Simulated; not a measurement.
**LiTaS3 (model cell, started as cubic perovskite with Ta in the octahedra): a soft mode frozen in**

Which phase does LiTaS3 (model cell, started as cubic perovskite with Ta in the octahedra) fall into along its unstable mode, and how much energy does it gain?

Method: DFT PBEsol, scalar-relativistic, plane waves, PAW; PAW set soft_1.

The structure was built from a prototype and need not be the compound's stable phase.

### Step 1. The structure

The structure is cubic, space group Pm-3m (No. 221). The conventional cell has a = 4.770 Å, b = 4.770 Å, c = 4.770 Å, α = 90.00°, β = 90.00°, γ = 90.00°. Nearest to Li lie 12 S at 3.37 Å. Nearest to Ta lie 6 S at 2.39 Å. Nearest to S lie 2 Ta at 2.39 Å. Farther neighbours and most contacts between anions are not listed.

### Step 2. The dispersion

The cell comes from relaxations at this level that are not shown. Stability and thermal properties need the whole zone. Linear response on a 2×2×2 q mesh gives force constants as far as a supercell of that size would.

Contents of input.yaml:

```yaml
crystal:
  lattice:
    - [4.7703316616, 0.0, 0.0]
    - [0.0, 4.7703316616, 0.0]
    - [0.0, 0.0, 4.7703316616]
  atoms:
    - { symbol: Li, position: [0.0, 0.0, 0.0] }
    - { symbol: Ta, position: [0.5, 0.5, 0.5] }
    - { symbol: S, position: [0.5, 0.5, 0.0] }
    - { symbol: S, position: [0.5, 0.0, 0.5] }
    - { symbol: S, position: [0.0, 0.5, 0.5] }
kpoints:
  mp_grid: { grid: [8, 8, 8] }
hamiltonian:
  xc: pbesol
  pseudopotentials: { kind: paw, paw: { folder: soft_1 }, xc_functional: pbe }
scf:
  occupations: { method: methfessel_paxton, width: 0.2 }
output:
  eigenvalues: true
phonons:
  method: dfpt
  qmesh: [2, 2, 2]
  temperatures: { t_max: 1000, t_step: 50 }
  qpath:
    path:
      - [[0.0, 0.0, 0.0], [0.0, 0.5, 0.0], [0.5, 0.5, 0.0], [0.0, 0.0, 0.0], [0.5, 0.5, 0.5], [0.0, 0.5, 0.0]]
      - [[0.5, 0.5, 0.5], [0.5, 0.5, 0.0]]
    npoints: 10
```

On the command line:

```console
$ dft run input.yaml --threads 8 --pin off --max-ram 16384MiB --backend cpu --events-out ev --progress --plain --runs-dir out
```

Numbers of over 12 decimals in the logs are rounded to 6 here.

Log:

```text
Engine: dft, aarch64-unknown-linux-gnu
Pseudopotentials: kind: paw
Pseudopotential: Li, paw, valence charge 3, recommended cutoff 420 eV (normal), soft_1/Li.paw
Pseudopotential: Ta, paw, valence charge 13, recommended cutoff 420 eV (normal), soft_1/Ta.paw
Pseudopotential: S, paw, valence charge 6, recommended cutoff 420 eV (normal), soft_1/S.paw
Functional definition: PBEsol
  exchange = pbesol_x
  correlation = pbesol_c
Crystal: 5 atoms, lattice volume = 108.554 Å³
Basis set: ecut = 420 eV, 2103 PW (Γ), exchange–correlation on 64×64×64 points (8 copies of the dense FFT grid, shifted against one another)
Bands: 22, of which v1, the nominal top of the filled ones, is band 17 counted from 1 (16 counted from 0)
Symmetry: 48 space group operations
k-points: 35 of 512
Non-local potential: Li, projectors of the file, l = 0: 3, l = 1: 2, l = 2: 1
Non-local potential: Ta, projectors of the file, l = 0: 3, l = 1: 2, l = 2: 2, l = 3: 1
Non-local potential: S, projectors of the file, l = 0: 2, l = 1: 2, l = 2: 1
PAW form: soft (Blöchl's): semilocal exchange-correlation on the pseudo side does not see the compensation charge
PAW frozen core: Ta, regenerated for the run's functional, and the local potential with it (the file was generated under x = pbe(κ = 0.804, μ = 0.219515), c = pbe(β = 0.066725))
PAW frozen core: S, regenerated for the run's functional, and the local potential with it (the file was generated under x = pbe(κ = 0.804, μ = 0.219515), c = pbe(β = 0.066725))
PAW one-centre angular grid: Li, 110 points (default); XC on 64 Gauss nodes
PAW one-centre angular grid: Ta, 590 points (default); XC on 64 Gauss nodes
PAW one-centre angular grid: S, 110 points (default); XC on 64 Gauss nodes
Initial density: superposition of atomic densities (chi_scale 0.1, normalization cell, long waves kept (reshape's long-wave potential 0.00 eV rms))
Initial wavefunctions: pseudopotential atomic-orbital guess
Functional: x = pbesol(κ = 0.804, μ = 0.123457), c = pbesol(β = 0.046)
SCF iter   1: F=—  HF=-12669.310955 eV  |F-HF|=—  |Δ(HF+E_count)|=         —  Δρ=3.06e-2  dr2=1.79e0  ethr=3.10e-3  ⟨swp⟩=6.1  Hψ=4118  notcnv=0
preconditioner: auto → Kerker (q_TF=auto, 2.248 Å⁻¹)  [metal: Δε(μ)=0.015 eV  Ē_g=7.791 eV  σ=0.200 eV  W_gap=0.06  n_scr=18 (ndim 8)  ℏωp=17.5 eV  f_vac=0.000  D(μ)=4.43/eV (n_scr^D=32)]
SCF iter   2: F=—  HF=-12669.045177 eV  |F-HF|=—  |Δ(HF+E_count)|=   2.66e-1  S|Δr|=    0.00e0  Δρ=1.70e-2  dr2=6.10e-1  ethr=3.10e-3  ⟨swp⟩=1.1  Hψ=1063  notcnv=0
SCF iter   3: F=—  HF=-12668.919152 eV  |F-HF|=—  |Δ(HF+E_count)|=   1.26e-1  S|Δr|=    0.00e0  Δρ=4.17e-3  dr2=5.46e-2  ethr=1.80e-3  ⟨swp⟩=3.0  Hψ=1291  notcnv=0
SCF iter   4: F=—  HF=-12668.913041 eV  |F-HF|=—  |Δ(HF+E_count)|=   6.11e-3  S|Δr|=    0.00e0  Δρ=1.49e-3  dr2=8.04e-3  ethr=1.61e-4  ⟨swp⟩=1.9  Hψ=1285  notcnv=0  defer=15
SCF iter   5: F=—  HF=-12668.911948 eV  |F-HF|=—  |Δ(HF+E_count)|=   1.09e-3  S|Δr|=    0.00e0  Δρ=5.60e-4  dr2=6.07e-4  ethr=2.37e-5  ⟨swp⟩=2.2  Hψ=1056  notcnv=0  defer=15
SCF iter   6: F=—  HF=-12668.911915 eV  |F-HF|=—  |Δ(HF+E_count)|=   3.33e-5  S|Δr|=    0.00e0  Δρ=1.61e-4  dr2=3.90e-5  ethr=1.79e-6  ⟨swp⟩=2.1  Hψ=987  notcnv=0  defer=15
SCF iter   7: F=—  HF=-12668.911944 eV  |F-HF|=—  |Δ(HF+E_count)|=   2.92e-5  S|Δr|=    0.00e0  Δρ=3.55e-5  dr2=1.89e-6  ethr=1.15e-7  ⟨swp⟩=2.0  Hψ=1303  notcnv=0  defer=15
SCF iter   8: F=—  HF=-12668.911948 eV  |F-HF|=—  |Δ(HF+E_count)|=   4.43e-6  S|Δr|=    0.00e0  Δρ=1.05e-5  dr2=1.58e-7  ethr=5.55e-9  ⟨swp⟩=2.1  Hψ=1063  notcnv=0  defer=15
SCF iter   9: F=—  HF=-12668.911948 eV  |F-HF|=—  |Δ(HF+E_count)|=   1.66e-7  S|Δr|=    0.00e0  Δρ=1.85e-6  dr2=3.43e-9  ethr=4.63e-10  ⟨swp⟩=2.1  Hψ=1061  notcnv=0  defer=15
SCF iter  10: F=—  HF=-12668.911948 eV  |F-HF|=—  |Δ(HF+E_count)|=   6.39e-9  S|Δr|=    0.00e0  Δρ=4.29e-7  dr2=2.46e-10  ethr=1.01e-11  ⟨swp⟩=2.0  Hψ=1312  notcnv=0  defer=15
SCF iter  11: F=-12668.911948 eV  HF=-12668.911948 eV  |F-HF|=1.82e-12  |Δ(HF+E_count)|=  2.62e-10  S|Δr|=    0.00e0  Δρ=7.98e-8  dr2=7.69e-12  ethr=1.00e-12  ⟨swp⟩=9.4  Hψ=4683  notcnv=0
SCF 1 converged in 11 iterations: F = -12668.911948 eV  dr2 = 7.69e-12
  greatest PAW one-centre occupation: 0.999 electrons in one spin orbital (limit 2), on the Li atom at site 0 (counted from 0), in its partial waves of l = 0
Initial density: read from a saved state, or passed on in memory by an earlier SCF of this step, an earlier step, the calling program or the single point that the run made first
iter 1 solved again at ethr=1.74e-6 eV; its pass at ethr=3.10e-3 eV (dr2=5.93e-4 eV) is discarded
SCF iter   1: F=—  HF=-12668.911948 eV  |F-HF|=—  |Δ(HF+E_count)|=         —  Δρ=2.21e-6  dr2=3.69e-9  ethr=1.74e-6  ⟨swp⟩=3.1  Hψ=6149  notcnv=0
eigensolver tolerance schedule: the retry pair's looser diagonalisation over-reported the residual by 160849.10 of it (diagonalisation noise at an unbounded share of the residual, at the tolerance the schedule requests for it); recorded, not acted on — ethr = c·dr2/N_el stays at c = 1.0e-1
preconditioner: auto → LDOS  [insulator: Δε(μ)=0.130 eV  Ē_g=7.866 eV  σ=0.200 eV  W_gap=0.52  n_scr=18 (ndim 8)  ℏωp=17.5 eV  f_vac=0.016  D(μ)=1.69/eV (n_scr^D=6)  ε∞_Penn≈5.9  β→1.0]
SCF iter   2: F=—  HF=-12668.911948 eV  |F-HF|=—  |Δ(HF+E_count)|=   7.74e-7  S|Δr|=    0.00e0  Δρ=2.53e-6  dr2=5.62e-9  ethr=1.08e-11  ⟨swp⟩=4.6  Hψ=2260  notcnv=0
SCF iter   3: F=—  HF=-12668.911948 eV  |F-HF|=—  |Δ(HF+E_count)|=   1.26e-9  S|Δr|=    0.00e0  Δρ=1.17e-6  dr2=9.79e-10  ethr=1.08e-11  ⟨swp⟩=2.0  Hψ=1186  notcnv=0
SCF iter   4: F=—  HF=-12668.911948 eV  |F-HF|=—  |Δ(HF+E_count)|=  1.27e-10  S|Δr|=    0.00e0  Δρ=8.00e-7  dr2=4.98e-10  ethr=2.88e-12  ⟨swp⟩=1.0  Hψ=770  notcnv=0
SCF iter   5: F=—  HF=-12668.911948 eV  |F-HF|=—  |Δ(HF+E_count)|=  5.82e-11  S|Δr|=    0.00e0  Δρ=5.72e-7  dr2=2.50e-10  ethr=1.47e-12  ⟨swp⟩=1.0  Hψ=770  notcnv=0
SCF iter   6: F=-12668.911948 eV  HF=-12668.911948 eV  |F-HF|=3.64e-12  |Δ(HF+E_count)|=  6.00e-11  S|Δr|=    0.00e0  Δρ=3.41e-8  dr2=8.42e-13  ethr=1.00e-12  ⟨swp⟩=2.1  Hψ=2437  notcnv=0
SCF 2 converged in 6 iterations: F = -12668.911948 eV  dr2 = 8.42e-13
phonons: the bands overlap, so this run is a metal and interpolates without the dipole-dipole term. If the crystal is really an insulator or semiconductor, its LO-TO splitting is missing
NSCF: frozen V_eff on 35 k-points
WARN: eigensolver did not converge in 12 slots of this pass, the one above among them; of largest residual over every band (k=31): 1 band(s) unlocked (lowest unlocked band 21, counted from 0; max residual 1.36e-2 eV among the unlocked bands, 1.36e-2 eV over every band); of lowest unlocked band (k=0): band 21
NSCF: frozen V_eff on 125 k-points
DFPT response loops at q = (0, 0, 0) (fractional): preconditioner auto → Kerker (q_TF=auto, 2.248 Å⁻¹) (partly filled bands, converged f_vac=0.016); β = 1.00, the filter's whole step (`scf.mixing.beta` (0.50) is not read by the response loops under this deck's `scf.mixing.preconditioner`; to damp them name `kerker` or `kerker_dos`, under which they read `scf.mixing.beta`, and type it under 1.00, their step now; both keys bind the ground state too); Broyden in place of MSR1
NSCF: frozen V_eff on 250 k-points
DFPT response loops at q = (0, 0, -0.5) (fractional): mixed as the last ones told, above
NSCF: frozen V_eff on 250 k-points
DFPT response loops at q = (0, -0.5, -0.5) (fractional): mixed as the last ones told, above
NSCF: frozen V_eff on 250 k-points
DFPT response loops at q = (-0.5, -0.5, -0.5) (fractional): mixed as the last ones told, above
SCF converged after 11 iterations
Stability not checked: this state was not tested for a lower state beside it, because cold or Methfessel-Paxton smearing, or corrected tetrahedra, fill the levels in a way that the test cannot read (fill_not_monotonic; see scf.lower_state_search)
Free energy (F): -12668.911948 eV
Harris-Foulkes:  -12668.911948 eV  (|F-HF|=1.82e-12)
Internal energy: -12668.915412 eV  (E = F + TS)
E sigma→0 (E₀):  -12668.912814 eV
Entropy (-TS):   0.003463 eV (0.693 meV/atom)
Fermi energy:    6.144725 eV
Step filling:    the computed levels leave a gap of 0.1305 eV = 0.7 smearing widths at the electron count; against every level under it full and every level over it empty, smearing changes F+E_penalty+E_count by +4.726 meV and its σ→0 estimate by +3.861 meV
--- Per-component energies (eV) ---
  E_band       = -366.229504
  E_kinetic    = 723.524629
  E_local      = -1927.085103  (includes V_loc(G=0)·N_el)
  E_nonlocal   = 75.617315
  E_hartree    = 701.745259
  E_xc         = -590.672756
  E_vxc        = -491.291299  (∫ρ·V_xc dr)
  E_paw        = -9980.675468  (= ΣΔE_a)
  E_vpaw       = -150.485837  (= ΣTr[D̂ρ^β])
  E_aug_tail   = 0.000360  (compensation charges beyond the density's cutoff)
  E_ewald      = -1671.769209
  E_core_change = 0.399561  (= ΣΔE_core)
  E_smearing   = 0.003463  (= −TS)
  E_closure    = -0.000000  (closes the sum)
  Σ components = -12668.911948   (vs F -12668.911948, Δ=0.00e0)
--- Band table (eV; the first three rows and the last of 35) ---
  k-point 0: bands = [... 13 lower, 4.8180, 5.4032, 5.4032, 5.4032, 5.4200, 5.4200, 5.4200, 8.1426, ... 1 higher]
  k-point 1: bands = [... 13 lower, 4.7381, 4.8152, 5.2177, 5.2177, 5.4287, 6.2613, 6.2613, 8.1517, ... 1 higher]
  k-point 2: bands = [... 13 lower, 3.9793, 4.5576, 5.2257, 5.2257, 5.4498, 7.2693, 7.2693, 8.1702, ... 1 higher]
  k-point 34: bands = [... 13 lower, 1.2156, 6.2480, 6.2480, 6.2480, 8.4899, 8.8941, 8.8941, 8.8941, ... 1 higher]
--- Phonons (Γ-DFPT): 4 representative perturbations + reference (Σ response iterations 12) ---
  ASR residual: 2.978e-5 → 0.000e0 eV/Å²; symmetrization residual: 8.643e-7 eV/Å²
  ASR residual per site (eV/Å²): 4.76e-6 2.98e-5 2.04e-5 2.04e-5 2.04e-5
  Γ frequencies (cm⁻¹): -176.61 -176.61 -176.61 0.00 0.00 0.00 40.43 40.43 40.43 56.86 56.86 56.86 363.09 363.09 363.09
--- Phonons (arbitrary-q DFPT): 4 irreducible q on the 2×2×2 mesh ---
  q = [0.0000, 0.0000, 0.0000] (star 1, of the zone-centre solve; hermiticity 1.33e-7, symmetrization 5.99e-14): -176.61 -176.61 -176.61 -0.00 0.00 0.00 40.43 40.43 40.43 56.86 56.86 56.86 363.09 363.09 363.09
  q = [0.0000, 0.0000, -0.5000] (star 3, 9 solved perturbations in 975 linear systems a pass and spin channel, the states on 125 of 512 k-point pairs; hermiticity 2.01e-7, symmetrization 2.22e-8): -169.66 -169.66 -134.73 -25.44 -25.44 52.85 52.85 95.38 123.61 135.94 135.94 193.71 360.05 360.05 456.92
  q = [0.0000, -0.5000, -0.5000] (star 3, 9 solved perturbations in 975 linear systems a pass and spin channel, the states on 125 of 512 k-point pairs; hermiticity 6.18e-7, symmetrization 4.22e-7): -164.37 -164.37 -159.51 -130.82 -34.78 117.81 117.81 130.16 130.16 188.81 188.81 196.65 204.67 357.47 490.94
  q = [-0.5000, -0.5000, -0.5000] (star 1, 4 solved perturbations in 350 linear systems a pass and spin channel, the states on 125 of 512 k-point pairs; hermiticity 3.65e-8, symmetrization 2.18e-8): -167.50 -167.50 -167.50 -142.81 -142.81 -130.08 -130.08 -130.08 172.13 172.13 172.13 202.94 202.94 202.94 516.16
  sum rule: each row above includes the acoustic sum rule's correction from the zone centre's row sums; it moved no ω² by more than (0.43 cm⁻¹)²
  mesh force constants: q→R imaginary residual 2.40e-18; ASR residual 2.978e-5 → 0.000e0 eV/Å²; symmetrization residual 1.243e-14 eV/Å²
  interpolated dispersion: 62 rows × 15 modes
  density of states and harmonic sums: on the 14×14×14 q-mesh, interpolated from the force constants of a 2×2×2 supercell (no non-analytic term)
  largest difference from the sums on the solved wave vectors: F 2.26e-1 eV, S 3.00e-4 and C_V 7.60e-5 eV/K
  zero-point energy: 0.120400 eV/cell   skipped modes (ω ≤ 0): 575, of them read as no rigid motion or as one in doubt: 572 (4.630e0 modes/cell left out, lowest -176.61 cm⁻¹)   left out of the sums: 3.09e-1 of the cell's modes: C_V's classical limit lies that fraction below 3 k_B per atom; for a crystal, a wire or a layer, F and S can be off by more, and a phonons.interpolated_qmesh denser along its periods is the remedy for the sampling
```

Elapsed: 66 s, on 8 threads of Arm Neoverse V2, shared host; peak memory 1.1 GiB; 8.2 min of CPU time.

This step gave:

```
volume per atom                                         : 21.71 Å³
gap on the k-mesh                                       : 0 eV
sum-rule residual before enforcement                    : 2.98e-5 eV/Å²
lowest frequency on the path                            : -176.6 cm⁻¹
point group                                             : m-3m
highest frequency on the path or at a solved wavevector : 516.2 cm⁻¹
highest optical mode at the zone centre (no LO-TO term) : 363.1 cm⁻¹
lowest optical zone-centre mode                         : -176.6 cm⁻¹
lowest mode on the q mesh (acoustic modes at Γ apart)   : -176.6 cm⁻¹
```

Frequencies (cm⁻¹) solved at each irreducible wavevector; negative means imaginary. Frequencies by wavevector, by row:

```csv
q in reciprocal lattice units,star,mode 1,mode 2,mode 3,mode 4,mode 13,mode 14,mode 15
0 0 0,1,-176.6,-176.6,-176.6,0,363.1,363.1,363.1
0 0 -0.5,3,-169.7,-169.7,-134.7,-25.4,360.1,360.1,456.9
0 -0.5 -0.5,3,-164.4,-164.4,-159.5,-130.8,204.7,357.5,490.9
-0.5 -0.5 -0.5,1,-167.5,-167.5,-167.5,-142.8,202.9,202.9,516.2
```

Interpolated from a 2×2×2 q mesh. The phonon branches at the labelled points (cm⁻¹):

```csv
point,branch 1,branch 2,branch 3,branch 4,branch 12,branch 13,branch 14,branch 15
Γ,-177,-177,-177,0,57,363,363,363
halfway,-173,-173,-155,-14,140,362,362,409
X,-170,-170,-135,-25,194,360,360,457
halfway,-167,-165,-153,-82,200,288,359,477
M,-164,-164,-160,-131,197,205,358,491
halfway,-169,-164,-161,-59,170,323,361,447
Γ,-177,-177,-177,0,57,363,363,363
halfway,-164,-164,-163,-63,176,299,299,480
R,-168,-168,-168,-143,203,203,203,516
halfway,-166,-165,-160,-89,203,242,272,501
X,-170,-170,-135,-25,194,360,360,457
jump to R,-168,-168,-168,-143,203,203,203,516
halfway,-166,-166,-164,-130,197,204,222,512
M,-164,-164,-160,-131,197,205,358,491
```

Symmetry leaves 4 wavevectors to solve. The lowest mode among them, the acoustic zeros apart, lies at Γ and is imaginary, 176.6i cm⁻¹, so the energy falls along it.

### Step 3. The mode frozen in, largest atomic shift 0 Å

The mode followed lies at q = (0, 0, -0.5) with frequency 169.7i cm⁻¹ and is 2-fold degenerate, one of the unstable modes though not the softest. At small amplitude the distorted cell has space group no. 51 by a symmetry search on the positions. The undistorted cell that holds it gives the zero of energy on the same k mesh.

System of this step: LiTaS3 (model cell, started as cubic perovskite with Ta in the octahedra). The structure is cubic, space group Pm-3m (No. 221). Conventional cell: a = 4.770 Å, b = 4.770 Å, c = 4.770 Å, α = 90.00°, β = 90.00°, γ = 90.00°. Nearest to Li lie 12 S at 3.37 Å. Nearest to Ta lie 6 S at 2.39 Å. Nearest to S lie 2 Ta at 2.39 Å. S has 2 Ta at 2.39 Å nearest. Farther neighbours and most contacts between anions are not listed.

Contents of input.yaml:

```yaml
crystal:
  lattice:
    - [4.7703316616, 0.0, 0.0]
    - [0.0, 4.7703316616, 0.0]
    - [0.0, 0.0, 9.5406633232]
  atoms:
    - { symbol: Li, position: [0.0, 0.0, 0.0] }
    - { symbol: Li, position: [0.0, 0.0, 0.5] }
    - { symbol: Ta, position: [0.5, 0.5, 0.25] }
    - { symbol: Ta, position: [0.5, 0.5, 0.75] }
    - { symbol: S, position: [0.5, 0.5, 0.0] }
    - { symbol: S, position: [0.5, 0.5, 0.5] }
    - { symbol: S, position: [0.5, 0.0, 0.25] }
    - { symbol: S, position: [0.5, 0.0, 0.75] }
    - { symbol: S, position: [0.0, 0.5, 0.25] }
    - { symbol: S, position: [0.0, 0.5, 0.75] }
kpoints:
  mp_grid: { grid: [8, 8, 4] }
hamiltonian:
  xc: pbesol
  pseudopotentials: { kind: paw, paw: { folder: soft_1 }, xc_functional: pbe }
scf:
  occupations: { method: methfessel_paxton, width: 0.2 }
output:
  forces: true
  stress: true
  eigenvalues: true
```

Log:

```text
[...]
Crystal: 10 atoms, lattice volume = 217.108 Å³
Basis set: ecut = 420 eV, 4207 PW (Γ), exchange–correlation on 64×64×128 points (8 copies of the dense FFT grid, shifted against one another)
Bands: 44, of which v1, the nominal top of the filled ones, is band 34 counted from 1 (33 counted from 0)
Symmetry: 32 space group operations
[...]
k-points: 45 of 256
[...]
k-point 0: bands = [... 30 lower, 5.2540, 5.4032, 5.4032, 5.4032, 5.4200, 5.4200, 5.4200, 5.4802, ... 6 higher]
  k-point 1: bands = [... 30 lower, 5.2177, 5.2177, 5.2452, 5.2452, 5.4287, 5.4712, 6.2613, 6.2613, ... 6 higher]
  k-point 2: bands = [... 30 lower, 5.2257, 5.2257, 5.2257, 5.2257, 5.4498, 5.4498, 7.2693, 7.2693, ... 6 higher]
  k-point 44: bands = [... 30 lower, 5.3462, 5.3462, 6.2344, 6.2344, 8.4984, 8.4984, 8.4984, 8.4984, ... 6 higher]
[key lines of the parts left out:]
SCF converged after 9 iterations
Free energy (F): -25337.823897 eV
Fermi energy:    6.144719 eV
P = ⅓ Tr σ = -0.0067 GPa (-0.067 kbar)
```

Run time: 3 s. Hardware: 8 threads; peak memory 0.91 GiB; 21 s of CPU time.

Numbers from this step:

```
pressure                         : -0.006730 GPa
energy from the undistorted cell : 0 meV/atom
```

The run ends at a pressure of -0.01 GPa.

### Step 4. The mode frozen in, largest atomic shift 0.6 Å

The atoms are moved along the unstable eigenvector, the largest shift by 0.6 Å, with the cell fixed.

input.yaml, the sections that differ from step 3:

```yaml
crystal:
  lattice:
    - [4.7703316616, 0.0, 0.0]
    - [0.0, 4.7703316616, 0.0]
    - [0.0, 0.0, 9.5406633232]
  atoms:
    - { symbol: Li, position: [0.1257774181, 0.0, 0.0] }
    - { symbol: Li, position: [-0.1257774181, 0.0, 0.5] }
    - { symbol: Ta, position: [0.5, 0.5, 0.25] }
    - { symbol: Ta, position: [0.5, 0.5, 0.75] }
    - { symbol: S, position: [0.4914962496, 0.5, 0.0] }
    - { symbol: S, position: [0.5085037504, 0.5, 0.5] }
    - { symbol: S, position: [0.5, 0.0, 0.25] }
    - { symbol: S, position: [0.5, 0.0, 0.75] }
    - { symbol: S, position: [0.0, 0.5, 0.25] }
    - { symbol: S, position: [0.0, 0.5, 0.75] }
# kpoints, hamiltonian, scf, output: as in step 3
```

Log:

```text
[...]
Crystal: 10 atoms, lattice volume = 217.108 Å³
Basis set: ecut = 420 eV, 4207 PW (Γ), exchange–correlation on 64×64×128 points (8 copies of the dense FFT grid, shifted against one another)
Bands: 44, of which v1, the nominal top of the filled ones, is band 34 counted from 1 (33 counted from 0)
Symmetry: 8 space group operations
[...]
k-points: 75 of 256
[...]
k-point 0: bands = [... 30 lower, 5.2202, 5.2937, 5.3275, 5.3591, 5.3592, 5.3695, 5.3729, 5.4525, ... 6 higher]
  k-point 1: bands = [... 30 lower, 5.1796, 5.1828, 5.2029, 5.2121, 5.3687, 5.4135, 6.1438, 6.2026, ... 6 higher]
  k-point 2: bands = [... 30 lower, 5.1822, 5.1822, 5.1941, 5.1941, 5.3914, 5.3914, 7.1454, 7.1454, ... 6 higher]
  k-point 74: bands = [... 30 lower, 5.2916, 5.2916, 6.1821, 6.1821, 8.4059, 8.4059, 8.4856, 8.4856, ... 6 higher]
[key lines of the parts left out:]
SCF converged after 9 iterations
Free energy (F): -25338.058577 eV
Fermi energy:    6.067737 eV
P = ⅓ Tr σ = 0.2172 GPa (2.172 kbar)
```

Elapsed: 4.7 s, on 8 threads; peak memory 1 GiB.

This step gave:

| Property | Result |
| --- | --- |
| pressure | 0.2172 GPa |
| energy from the undistorted cell | -23.41 meV/atom |

The energy, extrapolated to zero smearing, is -23.41 meV/atom against the undistorted cell.

The run ends at a pressure of 0.22 GPa, with forces up to 0.33 eV/Å.

(Continued in part 2 of 3.)

[Logs are printed without paths, hosts, clocks, repeated set-up lines and the standing remarks that a program may print on its own settings, such as how far it seeks lower states.]

[Hosts, paths, dates, database ids (printed as entryN), source tags and the programs' standing remarks are cut or masked in the printed files.]
